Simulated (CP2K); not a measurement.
Consider methylcyclopropane at its PBE geometry (Å).

```xyz
12

C     1.4759    0.1222    0.1079
C     0.1245   -0.1929   -0.4924
C    -0.9979   -0.7201    0.3733
C    -1.0717    0.6828   -0.1953
H     2.1055   -0.7773    0.1737
H     1.3686    0.5278    1.1247
H     2.0181    0.8680   -0.4920
H     0.1603   -0.6004   -1.5042
H    -1.6613   -1.4794   -0.0384
H    -0.8049   -0.8230    1.4409
H    -1.7874    0.8778   -0.9927
H    -0.9297    1.5145    0.4944
```

Method: CP2K XAS_TDP, all-electron GAPW, PBEh(45%), aug-cc-pVDZ, TDA, GW2X-corrected core level, no relativity.

**Question.** Where do the C K-edge lines lie, and how strong are they?

Leading lines: C1 290.01 eV, C2 291.06 eV and C3 290.12 eV. The leading line of an atom is its first one with 35 % of the strongest within 2.5 eV of its lowest line over the strength cut. Core ionisation energies at this level: C2 291.71, C3 291.61 and C1 291.92 eV.

The first six lines of each atom computed with a strength over 0.0015:

```
                               atom  energy (eV)  states  strength, one atom  above the computed threshold
           C1 (bonded to C and 3 H)       290.01       1              0.0064                              
                                          290.60       1              0.0161                              
                                          290.74       1              0.0175                              
                                          291.57       1              0.0041                              
                                          291.61       1              0.0051                              
                                          291.73       1              0.0056                              
           C2 (bonded to 3 C and H)       289.86       1              0.0110                              
                                          290.81       1              0.0042                              
                                          290.82       1              0.0032                              
                                          291.06       1              0.0321                              
                                          291.76       1              0.0027                           yes
                                          291.85       1              0.0021                           yes
C3 (bonded to 2 C and 2 H), 2 alike       289.81       1              0.0060                              
                                          290.12       1              0.0144                              
                                          290.56       1              0.0072                              
                                          291.15       1              0.0210                              
                                          291.39       1              0.0105                              
                                          291.59       1              0.0030
```

Lines are vertical, at one geometry, with no vibrational structure. GW2X ionisation energies and lines can be off by 1 to 2 eV either way, and a good line position may hide errors that cancel. These values hold no scalar relativity, about 0.1 eV for C 1s. Rydberg lines, and the discretised continuum above threshold, depend on the basis and the box.

Measured cost: 36 s on 2 threads of AMD EPYC 7B13 (Zen 3), shared host (CP2K, core-level spectrum, PBEh(45%), all-electron, C4H8, 12 atoms, basis aug-cc-pVDZ).

[Banner, clock and machine lines of the logs are left out without a mark of their own.]

[Logs are printed without paths, hosts, clocks, repeated set-up lines and the standing remarks that a program may print on its own settings, such as how far it seeks lower states.]

[Hosts, paths, dates, database ids (printed as entryN), source tags and the programs' standing remarks are cut or masked in the printed files.]
